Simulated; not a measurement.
# How the conductance of NbC/SiC/NbC changes with thickness, part 6 of 6

Aim: the conductance of NbC/SiC/NbC junctions as the barrier thickens. Both electrodes are NbC rock salt(111); the barrier is SiC zinc blende(111) (whole bilayers). In the first transport cell, after relaxation, the nearest pair of electrode and barrier is Nb–C at 2.18 Å, along the normal, at the lower face and Nb–Si at 3.02 Å, at a slant, at the upper one. All share a net of side 3.14 Å, which strains the lower electrode by -1.3 % and the barrier by +1.4 %, against typed lattice constants near PBE's. The first steps treat the bulk electrodes alone.

PBE DFT, plane waves, PAW files (the session's first sound run).

So far, transmission at the Fermi level (a spin, zone mean): step 4 (T(E) of the junction) 0.155; step 6 (conductance, 36 atoms) 0.137; step 7 (conductance on a fine mesh, atomic planes in the barrier 8, gap between the …) 0.0698; step 8 (conductance, atomic planes in the barrier 10, gap between the electrodes 15.32 Å) 0.0271; step 9 (conductance on a fine mesh, atomic planes in the barrier 12, gap between the …) 0.00387.

**12. A repeat with changed settings, 36 atoms**

This step: PBE DFT, plane waves, PAW files; ballistic transmission by layer matching between semi-infinite leads; changed: output.transmission.leads = null.

System of this step: NbC/SiC/NbC. The cell holds 36 atoms: 16 Nb, 17 C and 3 Si. Its edges and angles: a = 3.140 Å, b = 3.140 Å, c = 60.344 Å, α = 90.0°, β = 90.0°, γ = 120.0°. Regions: left electrode, 15 atoms (8 Nb and 7 C); barrier, 6 atoms (3 C and 3 Si); right electrode, 15 atoms (8 Nb and 7 C). Vacuum lies along c.

This run repeats an earlier one, its twin (the spectrum run, 6 atomic planes between the electrodes), with one setting changed (output.transmission.leads; files written aside). It is meant to test whether the program finds a usable lead, or takes the one named. Where the input is shown as a difference, that is against the step before, not the twin.

input.yaml

```yaml
crystal:
  lattice:
    - [3.14, 0.0, 0.0]
    - [-1.57, 2.7193197679, 0.0]
    - [0.0, 0.0, 60.3440214075]
  atoms:
    - { symbol: Nb, position: [0.33333333, 0.66666667, 0.1160015497] }
    - { symbol: C, position: [0.66666667, 0.33333333, 0.1376073153] }
    - { symbol: Nb, position: [0.0, 0.0, 0.1592130808] }
    - { symbol: C, position: [0.33333333, 0.66666667, 0.1808188463] }
    - { symbol: Nb, position: [0.66666667, 0.33333333, 0.2024246119] }
    - { symbol: C, position: [0.0, 0.0, 0.2240303774] }
    - { symbol: Nb, position: [0.33333333, 0.66666667, 0.2456361429] }
    - { symbol: C, position: [0.66666667, 0.33333333, 0.2672419085] }
    - { symbol: Nb, position: [0.0, 0.0, 0.288847674] }
    - { symbol: C, position: [0.33333333, 0.66666667, 0.3104534395] }
    - { symbol: Nb, position: [0.66666667, 0.33333333, 0.332059205] }
    - { symbol: C, position: [0.0, 0.0, 0.3536649706] }
    - { symbol: Nb, position: [0.33333333, 0.66666667, 0.3752707361] }
    - { symbol: C, position: [0.66666667, 0.33333333, 0.3968765016] }
    - { symbol: Nb, position: [0.0, 0.0, 0.4145172421] }
    - { symbol: C, position: [0.0, 0.0, 0.4506153449] }
    - { symbol: Si, position: [0.33333333, 0.66666667, 0.4601593513] }
    - { symbol: C, position: [0.33333333, 0.66666667, 0.492165554] }
    - { symbol: Si, position: [0.66666667, 0.33333333, 0.5021212893] }
    - { symbol: C, position: [0.66666667, 0.33333333, 0.5338496913] }
    - { symbol: Si, position: [0.0, 0.0, 0.5450315556] }
    - { symbol: Nb, position: [0.33333333, 0.66666667, 0.5850407392] }
    - { symbol: C, position: [0.66666667, 0.33333333, 0.6031234984] }
    - { symbol: Nb, position: [0.0, 0.0, 0.6247292639] }
    - { symbol: C, position: [0.33333333, 0.66666667, 0.6463350294] }
    - { symbol: Nb, position: [0.66666667, 0.33333333, 0.667940795] }
    - { symbol: C, position: [0.0, 0.0, 0.6895465605] }
    - { symbol: Nb, position: [0.33333333, 0.66666667, 0.711152326] }
    - { symbol: C, position: [0.66666667, 0.33333333, 0.7327580915] }
    - { symbol: Nb, position: [0.0, 0.0, 0.7543638571] }
    - { symbol: C, position: [0.33333333, 0.66666667, 0.7759696226] }
    - { symbol: Nb, position: [0.66666667, 0.33333333, 0.7975753881] }
    - { symbol: C, position: [0.0, 0.0, 0.8191811537] }
    - { symbol: Nb, position: [0.33333333, 0.66666667, 0.8407869192] }
    - { symbol: C, position: [0.66666667, 0.33333333, 0.8623926847] }
    - { symbol: Nb, position: [0.0, 0.0, 0.8839984503] }
kpoints:
  mp_grid: { grid: [12, 12, 1] }
scf:
  occupations: { method: fermi_dirac, width: 0.1 }
  max_iter: 150
hamiltonian:
  xc: pbe
output:
  transmission: { kmesh: [12, 12], e_range: [-2.5, 2.5], de: 0.1 }
  dos: { projected: true, e_range: [-6, 5], de: 0.05 }
  write_potential: true
  write_density: true
  volumetric_format: npy
```

On the command line:

```sh
> dft run input.yaml --threads 4 --pin off --max-ram 10240MiB --backend cpu --events-out ev --progress --plain --runs-dir out
```

Numbers of over 12 decimals in the logs are rounded to 6 here.

The log of the run:

```text
[...]
Crystal: 36 atoms, lattice volume = 515.257 Å³
Basis set: ecut = 420 eV, 9969 PW (Γ)
Bands: 180, of which v1, the nominal top of the filled ones, is band 144 counted from 1 (143 counted from 0)
Symmetry: 6 space group operations
[...]
k-points: 19 of 144 (time reversal used)
[...]
SCF iter   1: F=—  HF=-79023.682094 eV  |F-HF|=—  |Δ(HF+E_count)|=         —  Δρ=1.06e-2  dr2=6.07e1  ethr=1.77e-3  ⟨swp⟩=7.5  Hψ=16194  notcnv=0
[...]
SCF iter  10: F=-79023.242555 eV  HF=-79023.242556 eV  |F-HF|=8.93e-9  |Δ(HF+E_count)|=   6.81e-9  Δρ=8.66e-7  dr2=1.08e-8  ethr=3.47e-11  ⟨swp⟩=9.9  Hψ=8722  notcnv=0
SCF 1 converged in 10 iterations: F = -79023.242555 eV  dr2 = 1.08e-8
[...]
transmission: 289 of 2888 steps passed
transmission: 578 of 2888 steps passed
[...]
transmission: 2888 of 2888 steps passed
[...]
SCF converged after 10 iterations
Free energy (F): -79023.242555 eV
[...]
Internal energy: -79022.744072 eV  (E = F + TS)
E sigma→0 (E₀):  -79022.993314 eV
Entropy (-TS):   -0.498483 eV (-13.847 meV/atom)
Fermi energy:    12.992276 eV
[...]
--- Band table (eV; the first three rows and the last of 19) ---
  k-point 0: bands = [... 140 lower, 12.4446, 12.4446, 12.5489, 12.5500, 12.6439, 12.6439, 12.6657, 12.7189, ... 32 higher]
  k-point 1: bands = [... 140 lower, 12.3649, 12.4010, 12.4454, 12.4691, 12.5149, 12.6872, 12.7792, 12.8889, ... 32 higher]
  k-point 2: bands = [... 140 lower, 12.2583, 12.4904, 12.5201, 12.5678, 12.6841, 12.7599, 12.7881, 12.8271, ... 32 higher]
  k-point 18: bands = [... 140 lower, 13.6256, 13.7293, 13.8343, 13.8882, 13.9238, 13.9257, 13.9338, 13.9342, ... 32 higher]
--- Transmission ---
  basis      : 73 plane waves across, 105 finite elements along
  points     : 19, standing for a mesh of 12 x 12
[...]
channels       : 1.250000e0 a spin
[...]
slowest decay  : 0.3448 /Å at (0.3333, 0.3333)
[...]
channels       : 1.250000e0 a spin
[...]
slowest decay  : 0.3451 /Å at (0.3333, 0.3333)
  junction   : crystal 0 to crystal 1, 17.31 to 42.79 Å
    transmission   : 1.545727e-1 a spin
[...]
junction   : crystal 0 to crystal 0, 17.31 to 75.04 Å
    transmission   : 7.746908e-10 a spin
[...]
junction   : crystal 1 to crystal 0, 45.40 to 75.04 Å
    transmission   : 1.132180e-8 a spin
[...]
junction   : crystal 1 to crystal 1, 45.40 to 103.14 Å
    transmission   : 2.025819e-9 a spin
[...]
```

The job ended after 3.6 min (4 threads of Arm Neoverse V2, shared host; peak memory 3.1 GiB; 12 min of CPU time).

This number moved little. The transmission at the Fermi level, both spins, is 0.309 against 0.309 in the twin: no change within 1 %, at 1.3 times the CPU time.

**13. A check of the settings, 34 atoms**

This step: PBE DFT, plane waves, PAW files; ballistic transmission by layer matching between semi-infinite leads; changed: output.transmission.kmesh = [45, 45], output.transmission.leads = null.

System of this step: NbC/SiC/NbC. The cell holds 34 atoms: 16 Nb, 16 C and 2 Si. Cell: a = 3.140 Å, b = 3.140 Å, c = 57.829 Å, α = 90.0°, β = 90.0°, γ = 120.0°. Regions: left electrode, 15 atoms (8 Nb and 7 C); barrier, 4 atoms (2 C and 2 Si); right electrode, 15 atoms (8 Nb and 7 C). Vacuum lies along c.

This run repeats an earlier one, its twin (the conductance run, 4 atomic planes between the electrodes), with two settings changed (output.transmission.kmesh, output.transmission.leads; files written aside). It is meant to test whether the mesh across the current is converged and whether the program finds a usable lead, or takes the one named. Where the input is shown as a difference, that is against the step before, not the twin.

input.yaml

```yaml
crystal:
  lattice:
    - [3.14, 0.0, 0.0]
    - [-1.57, 2.7193197679, 0.0]
    - [0.0, 0.0, 57.8286329293]
  atoms:
    - { symbol: Nb, position: [0.33333333, 0.66666667, 0.1210473021] }
    - { symbol: C, position: [0.66666667, 0.33333333, 0.1435928598] }
    - { symbol: Nb, position: [0.0, 0.0, 0.1661384174] }
    - { symbol: C, position: [0.33333333, 0.66666667, 0.1886839751] }
    - { symbol: Nb, position: [0.66666667, 0.33333333, 0.2112295327] }
    - { symbol: C, position: [0.0, 0.0, 0.2337750904] }
    - { symbol: Nb, position: [0.33333333, 0.66666667, 0.256320648] }
    - { symbol: C, position: [0.66666667, 0.33333333, 0.2788662057] }
    - { symbol: Nb, position: [0.0, 0.0, 0.3014117633] }
    - { symbol: C, position: [0.33333333, 0.66666667, 0.323957321] }
    - { symbol: Nb, position: [0.66666667, 0.33333333, 0.3465028786] }
    - { symbol: C, position: [0.0, 0.0, 0.3690484363] }
    - { symbol: Nb, position: [0.33333333, 0.66666667, 0.391593994] }
    - { symbol: C, position: [0.66666667, 0.33333333, 0.4141395516] }
    - { symbol: Nb, position: [0.0, 0.0, 0.4325476164] }
    - { symbol: C, position: [0.0, 0.0, 0.4702158886] }
    - { symbol: Si, position: [0.33333333, 0.66666667, 0.4801750334] }
    - { symbol: C, position: [0.33333333, 0.66666667, 0.5135734189] }
    - { symbol: Si, position: [0.66666667, 0.33333333, 0.5252416639] }
    - { symbol: Nb, position: [0.0, 0.0, 0.5669911383] }
    - { symbol: C, position: [0.33333333, 0.66666667, 0.5858604484] }
    - { symbol: Nb, position: [0.66666667, 0.33333333, 0.608406006] }
    - { symbol: C, position: [0.0, 0.0, 0.6309515637] }
    - { symbol: Nb, position: [0.33333333, 0.66666667, 0.6534971214] }
    - { symbol: C, position: [0.66666667, 0.33333333, 0.676042679] }
    - { symbol: Nb, position: [0.0, 0.0, 0.6985882367] }
    - { symbol: C, position: [0.33333333, 0.66666667, 0.7211337943] }
    - { symbol: Nb, position: [0.66666667, 0.33333333, 0.743679352] }
    - { symbol: C, position: [0.0, 0.0, 0.7662249096] }
    - { symbol: Nb, position: [0.33333333, 0.66666667, 0.7887704673] }
    - { symbol: C, position: [0.66666667, 0.33333333, 0.8113160249] }
    - { symbol: Nb, position: [0.0, 0.0, 0.8338615826] }
    - { symbol: C, position: [0.33333333, 0.66666667, 0.8564071402] }
    - { symbol: Nb, position: [0.66666667, 0.33333333, 0.8789526979] }
kpoints:
  mp_grid: { grid: [12, 12, 1] }
scf:
  occupations: { method: fermi_dirac, width: 0.1 }
  max_iter: 150
hamiltonian:
  xc: pbe
output:
  transmission: { kmesh: [45, 45], e_range: [-0.26, 0.27], de: 0.0375 }
```

The log of the run:

```text
[...]
Crystal: 34 atoms, lattice volume = 493.779 Å³
Basis set: ecut = 420 eV, 9553 PW (Γ)
Bands: 174, of which v1, the nominal top of the filled ones, is band 140 counted from 1 (139 counted from 0)
Symmetry: 6 space group operations
[...]
k-points: 19 of 144 (time reversal used)
[...]
SCF iter   1: F=—  HF=-78136.580443 eV  |F-HF|=—  |Δ(HF+E_count)|=         —  Δρ=1.01e-2  dr2=4.03e1  ethr=1.77e-3  ⟨swp⟩=7.4  Hψ=15486  notcnv=0
[...]
SCF iter  10: F=-78136.217726 eV  HF=-78136.217726 eV  |F-HF|=1.19e-8  |Δ(HF+E_count)|=   3.04e-9  Δρ=7.26e-7  dr2=1.48e-8  ethr=3.57e-11  ⟨swp⟩=8.3  Hψ=8295  notcnv=0
SCF 1 converged in 10 iterations: F = -78136.217726 eV  dr2 = 1.48e-8
[...]
transmission: 2422 of 24192 steps passed
transmission: 4840 of 24192 steps passed
[...]
transmission: 24192 of 24192 steps passed
SCF converged after 10 iterations
Free energy (F): -78136.217726 eV
[...]
Internal energy: -78135.737275 eV  (E = F + TS)
E sigma→0 (E₀):  -78135.977500 eV
Entropy (-TS):   -0.480451 eV (-14.131 meV/atom)
Fermi energy:    13.137672 eV
[...]
--- Band table (eV; the first three rows and the last of 19) ---
  k-point 0: bands = [... 136 lower, 12.5842, 12.5842, 12.6937, 12.6952, 12.7588, 12.7924, 12.7924, 12.8616, ... 30 higher]
  k-point 1: bands = [... 136 lower, 12.4976, 12.5504, 12.5885, 12.6130, 12.6542, 12.8312, 12.9292, 13.0386, ... 30 higher]
  k-point 2: bands = [... 136 lower, 12.3939, 12.6386, 12.6655, 12.6879, 12.8338, 12.9110, 12.9346, 12.9739, ... 30 higher]
  k-point 18: bands = [... 136 lower, 13.7973, 13.9308, 13.9759, 14.0339, 14.0702, 14.0704, 14.0840, 14.1177, ... 30 higher]
--- Transmission ---
  basis      : 73 plane waves across, 90 finite elements along
  points     : 192, standing for a mesh of 45 x 45
[...]
filled         : 11.7 meV over the level at which it is neutral
    channels       : 1.225185e0 a spin
[...]
slowest decay  : 0.1491 /Å at (0.3556, 0.2889)
[...]
filled         : 10.4 meV over the level at which it is neutral
    channels       : 1.225185e0 a spin
[...]
slowest decay  : 0.1497 /Å at (0.3556, 0.2889)
  junction   : crystal 0 to crystal 1, 17.31 to 40.28 Å
    transmission   : 2.070207e-1 a spin
    conductance    : 1.8516e14 S/m² at 300 K (1.8573e14 on every other energy)
[...]
resistance     : 4.4989e-3 Ω µm² beyond half of each lead's own
  junction   : crystal 0 to crystal 0, 17.31 to 72.53 Å
    transmission   : 2.024434e-8 a spin
[...]
junction   : crystal 1 to crystal 0, 42.88 to 72.53 Å
    transmission   : 9.865952e-9 a spin
    conductance    : 8.8978e6 S/m² at 300 K (8.8817e6 on every other energy)
[...]
resistance     : 1.1239e5 Ω µm² beyond half of each lead's own
  junction   : crystal 1 to crystal 1, 42.88 to 98.11 Å
    transmission   : 1.096923e-8 a spin
    conductance    : 7.3722e6 S/m² at 300 K (8.1523e6 on every other energy)
[...]
resistance     : 1.3564e5 Ω µm² beyond half of each lead's own
```

The job ended after 11 min (4 threads; peak memory 2.5 GiB).

Residual by cycle:

cycle, log10 residual and a bar from the least value:
```
        1        1.6 ##############################
        2        0.3 ##########################
        3       -1.0 ######################
        4       -2.6 #################
        5       -3.7 #############
        6       -4.7 ##########
        7       -5.2 ########
        8       -6.0 ######
        9       -7.0 ###
       10       -7.8
```

The run finished with changed settings (output.transmission.kmesh = [45, 45] and output.transmission.leads = null); it serves as a test.

The conductance is 1.9e14 S/m² against 1.8e14 S/m² in the twin: a change of +4 %, at 4.8 times the CPU time.

Side by side:

```
                                           quantity   this run  sound run  difference
transmission at the Fermi level (a spin, zone mean)    0.20702    0.18787      0.0192
                         channels of the lower lead     1.2252     1.2333    -0.00815
                         channels of the upper lead     1.2252     1.2333    -0.00815
     ballistic conductance of the lower lead (S/m²)   1.109e15   1.115e15     -5.9e12
     ballistic conductance of the upper lead (S/m²)   1.109e15   1.115e15     -6.2e12
                        junction conductance (S/m²)   1.852e14   1.786e14      6.5e12
   resistance-area product beyond the leads (Ω um²)  0.0044989  0.0047015     -2.0e-4
```

One result that differs is the transmission at the Fermi level (a spin, zone mean), 0.207 against 0.188.

**14. Outcome**

```
1/G at 7.77 Å gap : 0.00560 Ω um²
1/G at 17.8 Å gap : 0.278 Ω um²
decay constant β  : 0.38 Å⁻¹
```

In words: A fit of ln G against d gives β = 0.38 Å⁻¹, and step by step the slopes are 0.15, 0.31, 0.36 and 0.73 Å⁻¹. They differ by more than a fifth, so the fit is an average; how much of this is a real bend and how much error of the runs wasn't traced. At the Fermi level the layers of the barrier in the wide-window run (6 planes) hold from 0.098 to 0.39 states an eV and atom: none is empty there, through tails of the electrodes' states or through bands of its own. The program's largest error estimate on these conductances is 108 %, from the leads' potential steps, in the run that gave 3.6e12 S/m², so that value may be off by a large factor, and what is derived from it shares the doubt. In 5 of these 5 runs a lead's potential steps by more than 25 meV, which the program flags as too much. No spin-orbit coupling, phonons, disorder or image charges enter; the interfaces are ordered, one cell wide and lattice-matched by strain. Semilocal gaps are too small, which can bring a band edge of the barrier nearer to the Fermi level than it is.

[Logs are printed without paths, hosts, clocks, repeated set-up lines and the standing remarks that a program may print on its own settings, such as how far it seeks lower states.]

[Hosts, paths, dates, database ids (printed as entryN), source tags and the programs' standing remarks are cut or masked in the printed files.]
